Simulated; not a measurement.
Records of electronic-structure calculations.

### CaSiBH (built on the sites of a database entry of CaAlSiH): from the cell to its phonons

The structure is trigonal, space group P3m1 (No. 156). The conventional cell has a = 3.589 Å, b = 3.589 Å, c = 4.498 Å, α = 90.00°, β = 90.00°, γ = 120.00°. Ca has 3 H at 2.14 Å and 3 B at 2.75 Å nearest. Nearest to B lie 1 H at 1.28 Å and 3 Si at 2.14 Å and 3 Ca at 2.75 Å. Nearest to Si lie 3 B at 2.14 Å. Nearest to H lie 1 B at 1.28 Å and 3 Ca at 2.14 Å. Farther neighbours are not listed.

```xyz
4
Lattice="3.5893 0.0000 0.0000 -1.7947 3.1085 0.0000 0.0000 0.0000 4.4985" Properties=species:S:1:pos:R:3 pbc="T T T"
Ca    0.0000    0.0000    4.5779
B     1.7947    1.0362    1.8864
Si    0.0000    2.0723    2.4100
H     1.7947    1.0362    0.6026
```

```yaml
method: DFT PBEsol, scalar-relativistic, plane waves, PAW
program: unnamed code
settings_of_one_run: cutoff 420 eV, 12×12×8 k-mesh, 3×3×2 q-mesh, Gaussian occupations, smearing width 0.01 eV
cost: 5 runs, 5.6 min in all on 4 threads of Arm Neoverse V2, shared host (the runs of this entry)
notes: The structure was built from a prototype and need not be the compound’s stable phase. The program’s warnings: phonon interpolation lacks quadrupole term. The program warns that the interpolation holds no quadrupole term, so branches close to Γ can be off in this crystal. The starting cell was built on a prototype and not taken from a measurement, so the phase need not exist. The q mesh stands for a supercell only 9.0 Å across, so branches between the solved wavevectors are rough. These are harmonic frequencies at zero temperature: anharmonic shifts, linewidths and thermal expansion are left out.
space_group_after_relaxation_within_0p01_a: P3m1
volume_per_atom: 12.5 Å³
gap_on_the_k_mesh: 0.179 eV
highest_optical_mode_at_the_zone_centre_no_lo_to_term: 1886 cm⁻¹
lowest_optical_zone_centre_mode: 241 cm⁻¹
lowest_mode_on_the_q_mesh_acoustic_modes_at_gamma_apart: 128 cm⁻¹
highest_frequency_on_the_path_or_at_a_solved_wavevector: 1951 cm⁻¹
imaginary_modes_on_the_3x3x2_q_mesh: none
```

The structure is a minimum as far as tested: no mode is imaginary at the 6 irreducible wavevectors of the 3×3×2 mesh, and the softest away from the acoustic zeros lies at 128 cm⁻¹. Without the field, the optical modes at Γ span 241 to 1886 cm⁻¹.

[Logs are printed without paths, hosts, clocks, repeated set-up lines and the standing remarks that a program may print on its own settings, such as how far it seeks lower states.]

[Hosts, paths, dates, database ids (printed as entryN), source tags and the programs' standing remarks are cut or masked in the printed files.]
